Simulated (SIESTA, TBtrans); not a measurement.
# 1,2-ethanedithiolate between adatoms on two Al(111) faces, 3 x 3 cell: electron transport, part 2 of 2

Aim: how much does the transmission of 1,2-ethanedithiolate between adatoms on two Al(111) faces, 3 x 3 cell hang on the level of theory, and what does each level cost? The current runs along the third cell vector; the first and last atoms are layers of the leads.

SIESTA 5.4.2 and TBtrans 5.4.2; PBE, numerical atomic orbitals (DZP), PseudoDojo norm-conserving files converted to PSML; other levels are named step by step (the session's first sound run).

So far. Step 2 (One principal layer of the lead): SIESTA lists orbital radii in bohr. The longest on the lead's atoms, 7.97 bohr, is 4.22 Å, so two such orbitals overlap up to 8.43 Å; the nearest atoms of layers two apart are 9.47 Å apart. The projectors of the pseudopotentials let the Hamiltonian reach a little farther than the overlap. Step 3 (The junction at zero bias, case PBE, DZP): This run is periodic; the leads' self-energies come in only at the next step.

## Step 4: Transmission at zero bias, case PBE, DZP

This step: PBE, numerical atomic orbitals (DZP), PseudoDojo norm-conserving files converted to PSML; Hamiltonian of the periodic cell between leads' self-energies (TBtrans 5.4.2).

T(E) comes from the Green function of the saved Hamiltonian with both leads attached, energy by energy.

TBT.fdf reads:

```
TS.Voltage 0 eV
TBT.HS DEV.TSHS
%block TBT.k
  4 0 0 0.0
  0 4 0 0.0
  0 0 1 0.0
%endblock TBT.k
%block TBT.Contour.line
  from -1.02 eV to 1.02 eV
  delta 0.04 eV
  method mid-rule
%endblock TBT.Contour.line
TBT.T.Bulk true
TBT.DOS.Gf true
TBT.T.Eig 3
TBT.Elecs.Eta 0.0001 eV
%include DEV.fdf
```

Launch:

```console
$ OMP_NUM_THREADS=1 mpirun -n 4 tbtrans TBT.fdf > dzp.tbt0.out
```

Log:

```text
[set-up: chosen lines alone; mixer, timer, moment and ruler lines and repeats of a warning are left out throughout]
                           *  WELCOME TO TBtrans  *
reinit: Reading from file TBT.fdf
reinit: System Label: DEV
tbt: Number of transport k-points = 10
tbt: Electronic temperature (reference)             =  300.0000 K
tbt: No applied bias
tbt:           >> Electrodes <<
tbt: >> Left
tbt:   Chemical shift                               =    0.000000 eV
tbt:   Electronic temperature                       =  300.000000 K
tbt:   Electrode self-energy imaginary Eta          =  0.1000E-03 eV
tbt: >> Right
tbt:   Chemical shift                               =    0.000000 eV
tbt:   Electronic temperature                       =  300.000000 K
tbt:   Electrode self-energy imaginary Eta          =  0.1000E-03 eV
ts:              >> TBtrans contour <<
 Left principal cell is extending out with 3456 elements:
    Atom 19 connects with atom 2
    Orbital 245 connects with orbital 24
    Hamiltonian value: |H(245,17574)|@R=2 =  0.108E-06 eV
    Overlap          :  S(245,17574)|@R=2 =   0.00
 Right principal cell is extending out with 3456 elements:
    Atom 2 connects with atom 19
    Orbital 24 connects with orbital 245
    Hamiltonian value: |H(24,26570)|@R=-2 =  0.108E-06 eV
    Overlap          :  S(24,26570)|@R=-2 =   0.00
Region (28): [A]-device
  [ 28 -- 55 ]
  [ 1 -- 27 ]
  [ 28 -- 35 ]
  [ 56 -- 82 ]
  [ 37 -- 55 ]
Region (2): [TRI] device region
tbt: [memory] sum of electrode and sparse: 60.688 MB
tbt: Estimated file size of DEV.TBT.nc: 2.036 MB
[...]
Currents (ensure entire Fermi function window):
Left -> Right, V [V] / I [A]:  0.00000     V /  0.00000     A
Left -> Right, V [V] / P [W]:  0.00000     V /  0.00000     W
```

The job ended after 10 min (4 MPI ranks of Arm Neoverse V1, shared host; peak memory 0.54 GiB).

This step gave:

```
transmission at the Fermi level : 0.02632
open channels of the lead       : 12.06
conductance                     : 0.02582 G₀
```

One spin. The transmission by energy, zero at the Fermi level:

```tsv
energy (eV)	transmission
-1.000	0.0221
-0.920	0.0228
-0.800	0.0238
-0.760	0.0239
-0.720	0.0236
-0.600	0.0220
-0.520	0.0219
-0.440	0.0242
-0.320	0.0178
-0.240	0.0188
-0.160	0.0213
-0.080	0.0309
-0.040	0.0265
0.000	0.0263
0.040	0.0240
0.160	0.0241
0.240	0.0265
0.320	0.0321
0.440	0.0248
0.520	0.0247
0.600	0.0271
0.640	0.0275
0.720	0.0269
0.800	0.0270
0.920	0.0260
1.000	0.0273
```

At the mean Fermi level; k in fractions of b1, b2. Transmission by k:

```tsv
k1	k2	weight	t
-0.25	3.50e-18	0.125	0.0123
0	0	0.0625	0.1344
0.5	-7.00e-18	0.0625	0.006398
-0.25	0.25	0.125	0.02967
0	0.25	0.125	0.01344
0.25	0.25	0.125	0.01374
0.5	0.25	0.125	0.02964
-0.25	0.5	0.125	0.03458
0	0.5	0.0625	0.008241
0.5	0.5	0.0625	0.005302
```

One spin. Table of open channels of the lead by energy, zero at the Fermi level:

```tsv
energy (eV)	open channels of the lead
-1.000	11.3
-0.960	11.3
-0.880	12.1
-0.840	12.1
-0.800	12.1
-0.720	11.3
-0.680	11.3
-0.640	11.3
-0.560	11.7
-0.520	10.9
-0.440	10.9
-0.400	10.9
-0.360	10.9
-0.280	10.9
-0.240	11.7
-0.200	12.4
-0.120	11.7
-0.080	11.7
-0.040	12.1
0.000	12.1
0.040	12.1
0.080	12.1
0.120	11.3
0.200	11.7
0.240	12.4
0.280	12.4
0.360	12.1
0.400	12.1
0.440	12.1
0.520	12.4
0.560	12.4
0.640	12.4
0.680	12.4
0.720	12.4
0.800	13.9
0.840	13.9
0.880	14.7
0.960	14.7
1.000	15.1
```

Eigenchannel transmission against energy, zero at the Fermi level:

```tsv
energy (eV)	channel 1	channel 2	channel 3
-1.000	0.0200	0.00133	7.6e-4
-0.960	0.0203	0.00135	7.5e-4
-0.880	0.0211	0.00142	7.1e-4
-0.840	0.0214	0.00145	6.8e-4
-0.800	0.0217	0.00147	6.6e-4
-0.720	0.0215	0.00151	5.8e-4
-0.680	0.0215	0.00149	5.8e-4
-0.640	0.0210	0.00146	5.8e-4
-0.560	0.0201	0.00138	5.4e-4
-0.520	0.0200	0.00137	5.1e-4
-0.440	0.0223	0.00143	4.6e-4
-0.400	0.0172	0.00113	4.0e-4
-0.360	0.0162	0.00106	3.9e-4
-0.280	0.0166	0.00112	3.6e-4
-0.240	0.0172	0.00121	3.7e-4
-0.200	0.0182	0.00131	3.7e-4
-0.120	0.0247	0.00186	3.4e-4
-0.080	0.0285	0.00210	3.1e-4
-0.040	0.0246	0.00156	3.0e-4
0.000	0.0240	0.00204	2.6e-4
0.040	0.0220	0.00171	2.6e-4
0.080	0.0209	0.00159	2.6e-4
0.120	0.0210	0.00163	2.7e-4
0.200	0.0227	0.00183	2.7e-4
0.240	0.0241	0.00197	3.0e-4
0.280	0.0258	0.00213	3.0e-4
0.360	0.0266	0.00215	2.8e-4
0.400	0.0236	0.00195	2.5e-4
0.440	0.0226	0.00189	2.4e-4
0.520	0.0224	0.00195	2.8e-4
0.560	0.0238	0.00212	2.9e-4
0.640	0.0248	0.00228	3.1e-4
0.680	0.0247	0.00229	3.2e-4
0.720	0.0242	0.00226	3.3e-4
0.800	0.0242	0.00224	4.1e-4
0.840	0.0236	0.00219	4.3e-4
0.880	0.0226	0.00212	4.5e-4
0.960	0.0236	0.00233	5.1e-4
1.000	0.0241	0.00244	5.4e-4
```

The conductance is 0.0258 G0. The largest eigenchannels at the Fermi level pass 0.024, 0.0020 and 2.6e-4 (means over the transverse mesh). By hand: With G0 = 2e²/h = 77.48 µS, G = 0.0258 × 77.48 µS = 2.00 µS, a resistance of 500 kΩ a cell.

## Step 5: The junction at zero bias, case basis SZP

This step: PBE, numerical atomic orbitals (SZP), PseudoDojo norm-conserving files converted to PSML; periodic run of the junction (SIESTA 5.4.2).

Changed here: basis SZP. A smaller basis is cheaper as a rule and a larger one more complete; the conductance shows what that is worth. The electrode was run again at this level first.

DEV.fdf reads:

```
SystemLabel DEV
NumberOfAtoms 82
NumberOfSpecies 4
%block ChemicalSpeciesLabel
  1 13 Al
  2 16 S
  3 1 H
  4 6 C
%endblock ChemicalSpeciesLabel
LatticeConstant 1.0 Ang
%block LatticeVectors
  8.570134 0.000000 0.000000
  4.285067 7.421954 0.000000
  0.000000 0.000000 28.264430
%endblock LatticeVectors
AtomicCoordinatesFormat Ang
%block AtomicCoordinatesAndAtomicSpecies
  0.000000 0.000000 1.166248 1
  1.428356 2.473985 1.166248 1
  2.856711 4.947969 1.166248 1
  2.856711 0.000000 1.166248 1
  4.285067 2.473985 1.166248 1
  5.713423 4.947969 1.166248 1
  5.713423 0.000000 1.166248 1
  7.141778 2.473985 1.166248 1
  8.570134 4.947969 1.166248 1
  1.428356 0.824662 3.498743 1
  2.856711 3.298646 3.498743 1
  4.285067 5.772631 3.498743 1
  4.285067 0.824662 3.498743 1
  5.713423 3.298646 3.498743 1
  7.141778 5.772631 3.498743 1
  7.141778 0.824662 3.498743 1
  8.570134 3.298646 3.498743 1
  9.998490 5.772631 3.498743 1
  2.856711 1.649323 5.831238 1
  4.285067 4.123308 5.831238 1
  5.713423 6.597292 5.831238 1
  5.713423 1.649323 5.831238 1
  7.141778 4.123308 5.831238 1
  8.570134 6.597292 5.831238 1
  8.570134 1.649323 5.831238 1
  9.998490 4.123308 5.831238 1
  11.426846 6.597292 5.831238 1
  4.285067 2.473985 7.930483 1
  4.580404 3.485835 9.861516 2
  5.681321 1.979280 11.364782 3
  3.226616 1.402560 11.470779 3
  4.922705 2.758339 11.494129 4
  3.647426 2.189638 12.105310 4
  5.343514 3.545418 12.128660 3
  2.888812 2.968698 12.234659 3
  3.989727 1.462138 13.737922 2
  4.285067 2.473985 15.668956 1
  1.428356 0.824662 17.768202 1
  2.856711 3.298646 17.768202 1
  4.285067 5.772631 17.768202 1
  4.285067 0.824662 17.768202 1
  5.713423 3.298646 17.768202 1
  7.141778 5.772631 17.768202 1
  7.141778 0.824662 17.768202 1
  8.570134 3.298646 17.768202 1
  9.998490 5.772631 17.768202 1
  2.856711 1.649323 20.100697 1
  4.285067 4.123308 20.100697 1
  5.713423 6.597292 20.100697 1
  5.713423 1.649323 20.100697 1
  7.141778 4.123308 20.100697 1
  8.570134 6.597292 20.100697 1
  8.570134 1.649323 20.100697 1
  9.998490 4.123308 20.100697 1
  11.426846 6.597292 20.100697 1
  0.000000 0.000000 22.433192 1
  1.428356 2.473985 22.433192 1
  2.856711 4.947969 22.433192 1
  2.856711 0.000000 22.433192 1
  4.285067 2.473985 22.433192 1
  5.713423 4.947969 22.433192 1
  5.713423 0.000000 22.433192 1
  7.141778 2.473985 22.433192 1
  8.570134 4.947969 22.433192 1
  1.428356 0.824662 24.765687 1
  2.856711 3.298646 24.765687 1
  4.285067 5.772631 24.765687 1
  4.285067 0.824662 24.765687 1
  5.713423 3.298646 24.765687 1
  7.141778 5.772631 24.765687 1
  7.141778 0.824662 24.765687 1
  8.570134 3.298646 24.765687 1
  9.998490 5.772631 24.765687 1
  2.856711 1.649323 27.098182 1
  4.285067 4.123308 27.098182 1
  5.713423 6.597292 27.098182 1
  5.713423 1.649323 27.098182 1
  7.141778 4.123308 27.098182 1
  8.570134 6.597292 27.098182 1
  8.570134 1.649323 27.098182 1
  9.998490 4.123308 27.098182 1
  11.426846 6.597292 27.098182 1
%endblock AtomicCoordinatesAndAtomicSpecies
XC.Functional GGA
XC.Authors PBE
PAO.BasisSize SZP
PAO.EnergyShift 0.01 Ry
PAO.SplitNorm 0.15
Mesh.Cutoff 250 Ry
ElectronicTemperature 300 K
Spin non-polarized
MaxSCFIterations 200
SCF.MustConverge true
SCF.DM.Tolerance 0.0001
SCF.H.Tolerance 0.001 eV
SCF.Mixer.Method Pulay
SCF.Mixer.Weight 0.05
SCF.Mixer.History 10
WriteMullikenPop 1
%block kgrid.MonkhorstPack
  4 0 0 0.0
  0 4 0 0.0
  0 0 2 0.0
%endblock kgrid.MonkhorstPack
%block TS.Elecs
  Left
  Right
%endblock TS.Elecs
%block TS.Elec.Left
  HS ELEC.TSHS
  DM-init bulk
  chemical-potential Left
  semi-inf-direction -A3
  electrode-position 1
  bulk true
  Eta 0.0001 eV
  Out-of-core false
  tbt.Out-of-core false
%endblock TS.Elec.Left
%block TS.Elec.Right
  HS ELEC.TSHS
  DM-init bulk
  chemical-potential Right
  semi-inf-direction +A3
  electrode-position end -1
  bulk true
  Eta 0.0001 eV
  Out-of-core false
  tbt.Out-of-core false
%endblock TS.Elec.Right
%block TS.ChemPots
  Left
  Right
%endblock TS.ChemPots
%block TS.ChemPot.Left
  mu V/2
  contour.eq
    begin
      C-Left
      T-Left
    end
%endblock TS.ChemPot.Left
%block TS.Contour.C-Left
  part circle
  from -40.0 eV + V/2 to -10 kT + V/2
  points 25
  method g-legendre
%endblock TS.Contour.C-Left
%block TS.Contour.T-Left
  part tail
  from prev to inf
  points 10
  method g-fermi
%endblock TS.Contour.T-Left
%block TS.ChemPot.Right
  mu -V/2
  contour.eq
    begin
      C-Right
      T-Right
    end
%endblock TS.ChemPot.Right
%block TS.Contour.C-Right
  part circle
  from -40.0 eV - V/2 to -10 kT - V/2
  points 25
  method g-legendre
%endblock TS.Contour.C-Right
%block TS.Contour.T-Right
  part tail
  from prev to inf
  points 10
  method g-fermi
%endblock TS.Contour.T-Right
TS.Elecs.Neglect.Principal true
TS.Contours.Eq.Pole 2.5 eV
%block TS.Contours.nEq
  neq
%endblock TS.Contours.nEq
%block TS.Contour.nEq.neq
  part line
  from -|V|/2 - 5 kT to |V|/2 + 5 kT
  delta 0.02 eV
  method mid-rule
%endblock TS.Contour.nEq.neq
SaveElectrostaticPotential true
DM.UseSaveDM true
SolutionMethod diagon
TS.HS.Save true
```

Launch:

```console
$ OMP_NUM_THREADS=1 mpirun -n 4 siesta DEV.fdf > szp.scf0.out
```

Log:

```text
[...]
initatomlists: Number of atoms, orbitals, and projectors:     82   718  1404
siesta: k-grid: Number of k-points = 23
Attempting to read DM from file... Failed...
InitMesh: MESH = 72 x 72 x 270 = 1399680
[...]
iscf     Eharris(eV)        E_KS(eV)     FreeEng(eV)     dDmax    Ef(eV) dHmax(eV)
[...]
scf:   14    -5620.757538    -5620.757565    -5620.810554  0.000233 -4.521884  0.003639
   scf:   15    -5620.757584    -5620.757575    -5620.810558  0.000036 -4.521852  0.002868
   scf:   16    -5620.757569    -5620.757572    -5620.810560  0.000040 -4.521891  0.001672
   scf:   17    -5620.757563    -5620.757568    -5620.810565  0.000082 -4.521988  0.000709
[...]
SCF Convergence by DM+H criterion
max |DM_out - DM_in|         :     0.0000819767
max |H_out - H_in|      (eV) :     0.0007090868
SCF cycle converged after 17 iterations
siesta:         Total =   -5620.757568
siesta:         Fermi =      -4.521988
dhscf: Vacuum level (max, mean) =   -0.109749   -0.306336 eV
Job completed
```

Elapsed: 5.7 min, on 4 MPI ranks; peak memory 1.9 GiB.

This step gave:

- free energy: -5620.8106 eV
- Fermi energy: -4.522 eV
- orbitals: 718
- lead step: 0.4253 eV

Counted from each run's Fermi level, the end layer's on-site energies lie 0.43 eV from those of the bulk electrode, which is much: features of T(E) can be displaced by as much. The largest force on an atom between the electrode layers is 2.2 eV/Å, so this geometry lies well off its minimum at this level.

## Step 6: T(E) at 0 V, case basis SZP

This step: PBE, numerical atomic orbitals (SZP), PseudoDojo norm-conserving files converted to PSML; Hamiltonian of the periodic cell between leads' self-energies (TBtrans 5.4.2).

TBT.fdf is that of step 4.

Launch:

```console
$ OMP_NUM_THREADS=1 mpirun -n 4 tbtrans TBT.fdf > szp.tbt0.out
```

Log:

```text
[set-up: chosen lines alone; mixer, timer, moment and ruler lines and repeats of a warning are left out throughout]
                           *  WELCOME TO TBtrans  *
reinit: Reading from file TBT.fdf
reinit: System Label: DEV
tbt: Number of transport k-points = 10
tbt: Electronic temperature (reference)             =  300.0000 K
tbt: No applied bias
tbt:           >> Electrodes <<
tbt: >> Left
tbt:   Chemical shift                               =    0.000000 eV
tbt:   Electronic temperature                       =  300.000000 K
[...]
Overlap          :  S(169,12166)|@R=2 =   0.00
 Right principal cell is extending out with 3456 elements:
    Atom 2 connects with atom 19
    Orbital 16 connects with orbital 169
    Hamiltonian value: |H(16,18394)|@R=-2 =  0.108E-06 eV
    Overlap          :  S(16,18394)|@R=-2 =   0.00
Region (28): [A]-device
  [ 28 -- 55 ]
  [ 1 -- 27 ]
  [ 28 -- 35 ]
  [ 56 -- 82 ]
  [ 37 -- 55 ]
Region (2): [TRI] device region
tbt: [memory] sum of electrode and sparse: 35.338 MB
tbt: Estimated file size of DEV.TBT.nc: 1.419 MB
[...]
Currents (ensure entire Fermi function window):
Left -> Right, V [V] / I [A]:  0.00000     V /  0.00000     A
Left -> Right, V [V] / P [W]:  0.00000     V /  0.00000     W
```

Wall time 3.5 min (4 MPI ranks); peak memory 0.37 GiB.

This step gave:

- transmission at the Fermi level: 0.01153
- conductance: 0.01181 G₀

One spin. Transmission against energy, zero at the Fermi level:

energy (eV), transmission and a bar from the least value:
```
   -1.000     0.0110 ##
   -0.960     0.0110 ##
   -0.880     0.0115 ###
   -0.840     0.0118 ###
   -0.800     0.0119 ###
   -0.720     0.0114 ##
   -0.680     0.0109 ##
   -0.640     0.0104 #
   -0.560     0.0089 
   -0.520     0.0092 
   -0.440     0.0225 #############
   -0.400     0.0182 #########
   -0.360     0.0097 #
   -0.280     0.0103 #
   -0.240     0.0109 ##
   -0.200     0.0107 ##
   -0.120     0.0123 ###
   -0.080     0.0131 ####
   -0.040     0.0113 ##
    0.000     0.0115 ###
    0.040     0.0119 ###
    0.080     0.0126 ####
    0.120     0.0134 ####
    0.200     0.0143 #####
    0.240     0.0151 ######
    0.280     0.0163 #######
    0.320     0.0178 #########
    0.360     0.0172 ########
    0.400     0.0164 #######
    0.440     0.0157 #######
    0.520     0.0159 #######
    0.560     0.0175 ########
    0.640     0.0202 ###########
    0.680     0.0215 ############
    0.720     0.0230 ##############
    0.800     0.0261 #################
    0.840     0.0278 ##################
    0.880     0.0304 #####################
    0.960     0.0365 ###########################
    1.000     0.0398 ##############################
```

The conductance is 0.0118 G0, 0.46 times that of the case PBE, DZP. The largest eigenchannels at the Fermi level pass 0.010, 8.2e-4 and 2.9e-4 (means over the transverse mesh).

## Step 7: The ladder of levels

This step: transmission of one junction over levels of basis, functional and code, with cost (SIESTA post-processed).

The levels are set side by side. They share one geometry, unless a row names other leads, so they differ by the settings that each row names.

Times from shared hosts. Ladder, by row:

```tsv
level	program	T at E_F, sum over listed spins	conductance (G0)	r.m.s. of T(E) from the first row	core-minutes, all zero-bias steps
PBE, DZP	TBtrans	0.02632	0.02582	0	95.65
basis SZP	TBtrans	0.01153	0.01181	0.01045	38.94
```

1e-10 stands for smaller values and for energies where a level's lead has no channel. Table of transmission by energy, zero at the Fermi level:

```tsv
energy (eV)	PBE, DZP	basis SZP
-1.000	0.0221	0.0110
-0.920	0.0228	0.0112
-0.880	0.0232	0.0115
-0.800	0.0238	0.0119
-0.760	0.0239	0.0118
-0.720	0.0236	0.0114
-0.640	0.0230	0.0104
-0.600	0.0220	0.00950
-0.520	0.0219	0.00920
-0.440	0.0242	0.0225
-0.360	0.0177	0.00968
-0.320	0.0178	0.00963
-0.240	0.0188	0.0109
-0.160	0.0213	0.0110
-0.120	0.0270	0.0123
-0.080	0.0309	0.0131
-0.040	0.0265	0.0113
0.000	0.0263	0.0115
0.040	0.0240	0.0119
0.120	0.0229	0.0134
0.160	0.0241	0.0137
0.240	0.0265	0.0151
0.320	0.0321	0.0178
0.360	0.0291	0.0172
0.440	0.0248	0.0157
0.520	0.0247	0.0159
0.600	0.0271	0.0188
0.640	0.0275	0.0202
0.720	0.0269	0.0230
0.800	0.0270	0.0261
0.880	0.0253	0.0304
0.920	0.0260	0.0333
1.000	0.0273	0.0398
```

## Step 8: What came out

| Item | Value |
| --- | --- |
| conductance, PBE, DZP | 0.0258 G₀ |
| conductance, basis SZP | 0.0118 G₀ |

**Reading.** The conductance is 0.0258 G0 by PBE, DZP and spans 0.0118 (basis SZP) to 0.0258 G0 (PBE, DZP) over the 2 levels of the ladder counted here; side tests aren't counted. So the choice decides the result. Among rungs that give a conductance the cost spans 39 to 96 core-minutes on shared hosts, where costs within about 30 % count as alike and the number of cycles enters too; no other level comes within 10 % of the conductance by PBE, DZP. The geometry stands as built, unrelaxed; at zero bias the first case bears forces up to 1.1 eV/Å on atoms away from the electrode layers. Semilocal functionals misplace molecular levels, as a rule towards the Fermi level. The lower face lies in the electrode layer itself and is given the bulk Hamiltonian, with no screening layer, which is a rough treatment of that surface. In the case basis SZP T(E) doesn't run one way near the Fermi level; it lies from 0.011 to 0.013 within 0.08 eV. The transverse mesh and the energy step were not refined, so the conductance is not shown to be converged. Of the session's 7 records, 1 is not shown: repeated electrode runs and relaxations, cycles of the same form as earlier ones, some side tests of settings, or summaries that rest on unsound runs.

[Logs are printed without paths, hosts, clocks, repeated set-up lines and the standing remarks that a program may print on its own settings, such as how far it seeks lower states.]

[Hosts, paths, dates, database ids (printed as entryN), source tags and the programs' standing remarks are cut or masked in the printed files.]

[The hand estimate by Mott's formula is printed only where it lies within 25 % of the full integral.]
